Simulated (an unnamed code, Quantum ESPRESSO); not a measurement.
# Charging Rh(111), 5 layers, part 3 of 6

How does the Fermi level of Rh(111), 5 layers move as charge is added against a counter-electrode?

Quantum ESPRESSO 7.5; plane-wave DFT, PBE, GBRV ultrasoft pseudopotentials; geometry by the unnamed code with PAW datasets.

So far. Step 3 (Ground state: charge -0.0188 e): Gauss's law asks for a slope of 180.95 q/A = -0.544 eV/Å in the gap; the run gives -0.544. Step 4 (SCF with pw.x: charge -0.0094 e): The electrode's potential over the Fermi level goes from 2.851 to 4.004 eV, the far face's from 5.168 to 5.162 eV.

**5. Ground state**

q2.in

```
&control
  prefix = 'q2'
  outdir = './out'
  pseudo_dir = './pseudo'
  calculation = 'scf'
  tprnfor = .true.
/
&system
  ibrav = 0
  nat = 5
  ntyp = 1
  ecutwfc = 40
  ecutrho = 200
  occupations = 'smearing'
  smearing = 'mv'
  degauss = 0.02
  assume_isolated = 'esm'
  esm_bc = 'bc3'
  tot_charge = 0.0
/
&electrons
  conv_thr = 1e-08
  mixing_beta = 0.4
  electron_maxstep = 120
  mixing_mode = 'local-TF'
  startingpot = 'file'
/
ATOMIC_SPECIES
  Rh  102.9055  rh_pbe_v1.4.uspp.F.UPF
CELL_PARAMETERS angstrom
  2.68700576847903 -0.00000000002887 0.00000000000000
  1.34350288426451 2.32701525560373 0.00000000000000
  0.00000000000000 0.00000000000000 23.77572409170000
ATOMIC_POSITIONS crystal
  Rh  0.666666666667 0.666666666667 -0.121807153300
  Rh  0.000000000000 0.000000000000 -0.029531056300
  Rh  0.333333333333 0.333333333333 0.062745040700
  Rh  0.666666666667 0.666666666667 0.156102988297
  Rh  -0.000000000000 0.000000000000 0.247986275687
K_POINTS automatic
  12 12 1 0 0 0
```

On the command line:

```
$ cp -r out/q1.save out/q2.save
$ OMP_NUM_THREADS=1 mpirun -n 4 pw.x -nk 4 -in q2.in > q2.out
```

The program printed:

```text
[banner, memory and clock lines left out]
Program PWSCF v.7.5 starts
[...]
Message from routine setup:
[...]
number of electrons       =        75.00
     number of Kohn-Sham states=           46
     kinetic-energy cutoff     =      40.0000  Ry
     charge density cutoff     =     200.0000  Ry
[...]
number of k points=    19  Marzari-Vanderbilt smearing, width (Ry)=  0.0200
[...]
Dense  grid:    48071 G-vectors     FFT dimensions: (  24,  24, 216)
[...]
The initial density is read from file :
[...]
negative rho (up, down):  3.032E-01 0.000E+00
     Starting wfcs are   60 randomized atomic wfcs
[...]
negative rho (up, down):  3.036E-01 0.000E+00
[...]
estimated scf accuracy    <      12.39843069 Ry
[...]
negative rho (up, down):  3.034E-01 0.000E+00
[...]
estimated scf accuracy    <      10.86582185 Ry
[...]
negative rho (up, down):  3.034E-01 0.000E+00
[...]
estimated scf accuracy    <       0.03385994 Ry
[...]
negative rho (up, down):  3.033E-01 0.000E+00
[...]
estimated scf accuracy    <       0.00875192 Ry
[...]
negative rho (up, down):  3.032E-01 0.000E+00
[...]
estimated scf accuracy    <       0.00979774 Ry
[...]
negative rho (up, down):  3.031E-01 0.000E+00
[...]
estimated scf accuracy    <       0.01599990 Ry
[...]
negative rho (up, down):  3.031E-01 0.000E+00
[...]
estimated scf accuracy    <       0.02184477 Ry
[...]
negative rho (up, down):  3.031E-01 0.000E+00
[...]
estimated scf accuracy    <       0.02082484 Ry
[...]
negative rho (up, down):  3.031E-01 0.000E+00
[...]
estimated scf accuracy    <       0.00097133 Ry
[...]
negative rho (up, down):  3.031E-01 0.000E+00
[...]
estimated scf accuracy    <       0.00044187 Ry
[...]
negative rho (up, down):  3.032E-01 0.000E+00
[...]
estimated scf accuracy    <       0.00017493 Ry
[...]
negative rho (up, down):  3.032E-01 0.000E+00
[...]
estimated scf accuracy    <       0.00285534 Ry
[...]
negative rho (up, down):  3.032E-01 0.000E+00
[...]
estimated scf accuracy    <       0.00109821 Ry
[...]
negative rho (up, down):  3.032E-01 0.000E+00
[...]
estimated scf accuracy    <       0.00013921 Ry
[...]
negative rho (up, down):  3.032E-01 0.000E+00
[...]
estimated scf accuracy    <       0.00000860 Ry
[...]
negative rho (up, down):  3.032E-01 0.000E+00
[...]
estimated scf accuracy    <       0.00000444 Ry
[...]
negative rho (up, down):  3.032E-01 0.000E+00
[...]
estimated scf accuracy    <       0.00001341 Ry
[...]
negative rho (up, down):  3.032E-01 0.000E+00
[...]
estimated scf accuracy    <       0.00003241 Ry
[...]
negative rho (up, down):  3.033E-01 0.000E+00
[...]
estimated scf accuracy    <       0.00000666 Ry
[...]
negative rho (up, down):  3.033E-01 0.000E+00
[...]
estimated scf accuracy    <       0.00000019 Ry
[...]
negative rho (up, down):  3.033E-01 0.000E+00
[...]
estimated scf accuracy    <       0.00000014 Ry
[...]
negative rho (up, down):  3.033E-01 0.000E+00
[...]
estimated scf accuracy    <       0.00000015 Ry
[...]
negative rho (up, down):  3.033E-01 0.000E+00
[...]
estimated scf accuracy    <       0.00000028 Ry
[...]
negative rho (up, down):  3.033E-01 0.000E+00
[...]
estimated scf accuracy    <       0.00000006 Ry
[...]
negative rho (up, down):  3.033E-01 0.000E+00
[...]
estimated scf accuracy    <       0.00000002 Ry
[...]
negative rho (up, down):  3.033E-01 0.000E+00
[...]
estimated scf accuracy    <       0.00000002 Ry
[...]
negative rho (up, down):  3.033E-01 0.000E+00
[...]
the Fermi energy is    -5.1733 ev
!    total energy              =    -855.88659358 Ry
     estimated scf accuracy    <          3.5E-09 Ry
     smearing contrib. (-TS)   =       0.00048377 Ry
     internal energy E=F+TS    =    -855.88707735 Ry
[...]
one-electron contribution = -102758.57970654 Ry
     hartree contribution      =   51374.74992488 Ry
     xc contribution           =    -149.60615848 Ry
     ewald contribution        =   50677.54886279 Ry
     convergence has been achieved in  27 iterations
     negative rho (up, down):  3.033E-01 0.000E+00
[...]
Total force =     0.009671     Total SCF correction =     0.000576
[...]
```

Hardware: 4 MPI ranks of Arm Neoverse V2, shared host.

This step gave:

* Fermi energy: -5.173 eV
* vacuum line at the lower end of the cell, over the Fermi level: 5.165 eV
* slope of the potential above: 1.37e-4 eV/Å
* vacuum line at the upper end of the cell, over the Fermi level: 5.173 eV

The run needed 27 iterations to bring the estimated error under 1e-08 Ry.

The electrode's potential over the Fermi level goes from 4.004 to 5.173 eV, the far face's from 5.162 to 5.165 eV.

**6. Self-consistent run: charge 0.0094 e**

q3.in is the input of step 5 with these lines changed:

```diff
@@ -1,3 +1,3 @@
 &control
-  prefix = 'q2'
+  prefix = 'q3'
   outdir = './out'
@@ -18,3 +18,3 @@
   esm_bc = 'bc3'
-  tot_charge = 0.0
+  tot_charge = 0.0094
 /
```

On the command line:

```
$ cp -r out/q2.save out/q3.save
$ OMP_NUM_THREADS=1 mpirun -n 4 pw.x -nk 4 -in q3.in > q3.out
```

The program printed:

```text
[banner, memory and clock lines left out]
Program PWSCF v.7.5 starts
[...]
Message from routine setup:
[...]
number of electrons       =        74.99
     number of Kohn-Sham states=           45
     kinetic-energy cutoff     =      40.0000  Ry
     charge density cutoff     =     200.0000  Ry
[...]
number of k points=    19  Marzari-Vanderbilt smearing, width (Ry)=  0.0200
[...]
Dense  grid:    48071 G-vectors     FFT dimensions: (  24,  24, 216)
[...]
The initial density is read from file :
[...]
negative rho (up, down):  3.032E-01 0.000E+00
     Starting wfcs are   60 randomized atomic wfcs
[...]
negative rho (up, down):  3.036E-01 0.000E+00
[...]
estimated scf accuracy    <      12.38452550 Ry
[...]
negative rho (up, down):  3.034E-01 0.000E+00
[...]
estimated scf accuracy    <      10.80951428 Ry
[...]
negative rho (up, down):  3.034E-01 0.000E+00
[...]
estimated scf accuracy    <       0.04009586 Ry
[...]
negative rho (up, down):  3.033E-01 0.000E+00
[...]
estimated scf accuracy    <       0.00870197 Ry
[...]
negative rho (up, down):  3.031E-01 0.000E+00
[...]
estimated scf accuracy    <       0.00840173 Ry
[...]
negative rho (up, down):  3.031E-01 0.000E+00
[...]
estimated scf accuracy    <       0.01458409 Ry
[...]
negative rho (up, down):  3.030E-01 0.000E+00
[...]
estimated scf accuracy    <       0.01714451 Ry
[...]
negative rho (up, down):  3.031E-01 0.000E+00
[...]
estimated scf accuracy    <       0.01748398 Ry
[...]
negative rho (up, down):  3.031E-01 0.000E+00
[...]
estimated scf accuracy    <       0.00136336 Ry
[...]
negative rho (up, down):  3.031E-01 0.000E+00
[...]
estimated scf accuracy    <       0.00029214 Ry
[...]
negative rho (up, down):  3.031E-01 0.000E+00
[...]
estimated scf accuracy    <       0.00004274 Ry
[...]
negative rho (up, down):  3.032E-01 0.000E+00
[...]
estimated scf accuracy    <       0.00051968 Ry
[...]
negative rho (up, down):  3.031E-01 0.000E+00
[...]
estimated scf accuracy    <       0.00150880 Ry
[...]
negative rho (up, down):  3.032E-01 0.000E+00
[...]
estimated scf accuracy    <       0.00050025 Ry
[...]
negative rho (up, down):  3.032E-01 0.000E+00
[...]
estimated scf accuracy    <       0.00021906 Ry
[...]
negative rho (up, down):  3.032E-01 0.000E+00
[...]
estimated scf accuracy    <       0.00006251 Ry
[...]
negative rho (up, down):  3.033E-01 0.000E+00
[...]
estimated scf accuracy    <       0.00000446 Ry
[...]
negative rho (up, down):  3.032E-01 0.000E+00
[...]
estimated scf accuracy    <       0.00002625 Ry
[...]
negative rho (up, down):  3.032E-01 0.000E+00
[...]
estimated scf accuracy    <       0.00000062 Ry
[...]
negative rho (up, down):  3.033E-01 0.000E+00
[...]
estimated scf accuracy    <       0.00000018 Ry
[...]
negative rho (up, down):  3.033E-01 0.000E+00
[...]
estimated scf accuracy    <       0.00000036 Ry
[...]
negative rho (up, down):  3.033E-01 0.000E+00
[...]
estimated scf accuracy    <       0.00000074 Ry
[...]
negative rho (up, down):  3.033E-01 0.000E+00
[...]
estimated scf accuracy    <       0.00000004 Ry
[...]
negative rho (up, down):  3.033E-01 0.000E+00
[...]
estimated scf accuracy    <       0.00000004 Ry
[...]
negative rho (up, down):  3.033E-01 0.000E+00
[...]
estimated scf accuracy    <       0.00000003 Ry
[...]
negative rho (up, down):  3.033E-01 0.000E+00
[...]
estimated scf accuracy    <       0.00000002 Ry
[...]
negative rho (up, down):  3.033E-01 0.000E+00
[...]
the Fermi energy is    -6.3582 ev
!    total energy              =    -855.88256905 Ry
     estimated scf accuracy    <          2.6E-09 Ry
     smearing contrib. (-TS)   =       0.00047269 Ry
     internal energy E=F+TS    =    -855.88304174 Ry
[...]
one-electron contribution = -102752.03846291 Ry
     hartree contribution      =   51368.20877714 Ry
     xc contribution           =    -149.60221876 Ry
     ewald contribution        =   50677.54886279 Ry
     convergence has been achieved in  27 iterations
     negative rho (up, down):  3.033E-01 0.000E+00
[...]
Total force =     0.009814     Total SCF correction =     0.000664
[...]
```

Hardware: 4 MPI ranks.

Numbers from this step:

```
Fermi energy                                                   : -6.358 eV
vacuum line at the lower end of the cell, over the Fermi level : 5.162 eV
slope of the potential above                                   : 0.2723 eV/Å
vacuum line at the upper end of the cell, over the Fermi level : 6.358 eV
```

The electrode's potential over the Fermi level goes from 5.173 to 6.358 eV, the far face's from 5.165 to 5.162 eV.

**7. Ground state: charge 0.0188 e**

q4.in is the input of step 6 with these lines changed:

```diff
@@ -1,3 +1,3 @@
 &control
-  prefix = 'q3'
+  prefix = 'q4'
   outdir = './out'
@@ -18,3 +18,3 @@
   esm_bc = 'bc3'
-  tot_charge = 0.0094
+  tot_charge = 0.0188
 /
```

On the command line:

```
$ cp -r out/q3.save out/q4.save
$ OMP_NUM_THREADS=1 mpirun -n 4 pw.x -nk 4 -in q4.in > q4.out
```

The program printed:

```text
[banner, memory and clock lines left out]
Program PWSCF v.7.5 starts
[...]
Message from routine setup:
[...]
number of electrons       =        74.98
     number of Kohn-Sham states=           45
     kinetic-energy cutoff     =      40.0000  Ry
     charge density cutoff     =     200.0000  Ry
[...]
number of k points=    19  Marzari-Vanderbilt smearing, width (Ry)=  0.0200
[...]
Dense  grid:    48071 G-vectors     FFT dimensions: (  24,  24, 216)
[...]
The initial density is read from file :
[...]
negative rho (up, down):  3.032E-01 0.000E+00
     Starting wfcs are   60 randomized atomic wfcs
[...]
negative rho (up, down):  3.036E-01 0.000E+00
[...]
estimated scf accuracy    <      12.44792595 Ry
[...]
negative rho (up, down):  3.034E-01 0.000E+00
[...]
estimated scf accuracy    <      10.79377762 Ry
[...]
negative rho (up, down):  3.034E-01 0.000E+00
[...]
estimated scf accuracy    <       0.04220915 Ry
[...]
negative rho (up, down):  3.032E-01 0.000E+00
[...]
estimated scf accuracy    <       0.00670365 Ry
[...]
negative rho (up, down):  3.031E-01 0.000E+00
[...]
estimated scf accuracy    <       0.00985296 Ry
[...]
negative rho (up, down):  3.031E-01 0.000E+00
[...]
estimated scf accuracy    <       0.01155907 Ry
[...]
negative rho (up, down):  3.030E-01 0.000E+00
[...]
estimated scf accuracy    <       0.01525733 Ry
[...]
negative rho (up, down):  3.031E-01 0.000E+00
[...]
estimated scf accuracy    <       0.01678332 Ry
[...]
negative rho (up, down):  3.031E-01 0.000E+00
[...]
estimated scf accuracy    <       0.00088380 Ry
[...]
negative rho (up, down):  3.031E-01 0.000E+00
[...]
estimated scf accuracy    <       0.00033581 Ry
[...]
negative rho (up, down):  3.031E-01 0.000E+00
[...]
estimated scf accuracy    <       0.00005494 Ry
[...]
negative rho (up, down):  3.031E-01 0.000E+00
[...]
estimated scf accuracy    <       0.00197975 Ry
[...]
negative rho (up, down):  3.032E-01 0.000E+00
[...]
estimated scf accuracy    <       0.00069017 Ry
[...]
negative rho (up, down):  3.032E-01 0.000E+00
[...]
estimated scf accuracy    <       0.00040199 Ry
[...]
negative rho (up, down):  3.032E-01 0.000E+00
[...]
estimated scf accuracy    <       0.00011400 Ry
[...]
negative rho (up, down):  3.032E-01 0.000E+00
[...]
estimated scf accuracy    <       0.00003902 Ry
[...]
negative rho (up, down):  3.032E-01 0.000E+00
[...]
estimated scf accuracy    <       0.00000133 Ry
[...]
negative rho (up, down):  3.033E-01 0.000E+00
[...]
estimated scf accuracy    <       0.00000364 Ry
[...]
negative rho (up, down):  3.032E-01 0.000E+00
[...]
estimated scf accuracy    <       0.00000760 Ry
[...]
negative rho (up, down):  3.033E-01 0.000E+00
[...]
estimated scf accuracy    <       0.00000106 Ry
[...]
negative rho (up, down):  3.032E-01 0.000E+00
[...]
estimated scf accuracy    <       0.00000184 Ry
[...]
negative rho (up, down):  3.033E-01 0.000E+00
[...]
estimated scf accuracy    <       0.00000014 Ry
[...]
negative rho (up, down):  3.033E-01 0.000E+00
[...]
estimated scf accuracy    <       0.00000027 Ry
[...]
negative rho (up, down):  3.033E-01 0.000E+00
[...]
estimated scf accuracy    <       0.00000009 Ry
[...]
negative rho (up, down):  3.033E-01 0.000E+00
[...]
estimated scf accuracy    <       0.00000001 Ry
[...]
negative rho (up, down):  3.033E-01 0.000E+00
[...]
estimated scf accuracy    <       0.00000010 Ry
[...]
negative rho (up, down):  3.033E-01 0.000E+00
[...]
the Fermi energy is    -7.5550 ev
!    total energy              =    -855.87774069 Ry
     estimated scf accuracy    <          4.7E-09 Ry
     smearing contrib. (-TS)   =       0.00045876 Ry
     internal energy E=F+TS    =    -855.87819945 Ry
[...]
one-electron contribution = -102745.43697382 Ry
     hartree contribution      =   51361.60809023 Ry
     xc contribution           =    -149.59817864 Ry
     ewald contribution        =   50677.54886279 Ry
     convergence has been achieved in  27 iterations
     negative rho (up, down):  3.033E-01 0.000E+00
[...]
Total force =     0.009920     Total SCF correction =     0.000893
[...]
```

This step gave:

- Fermi energy: -7.555 eV
- vacuum line at the lower end of the cell, over the Fermi level: 5.160 eV
- slope of the potential above: 0.5445 eV/Å
- vacuum line at the upper end of the cell, over the Fermi level: 7.554 eV

The electrode's potential over the Fermi level goes from 6.358 to 7.554 eV, the far face's from 5.162 to 5.160 eV.

(Continued in part 4 of 6.)

[Logs are printed without paths, hosts, clocks, repeated set-up lines and the standing remarks that a program may print on its own settings, such as how far it seeks lower states.]

[Hosts, paths, dates, database ids (printed as entryN), source tags and the programs' standing remarks are cut or masked in the printed files.]

[Maps of the electrostatic potential energy from the unnamed code leave out the sawtooth potential of an applied field or a dipole correction, so their vacuum need not be flat; planar profiles and work functions include it.]
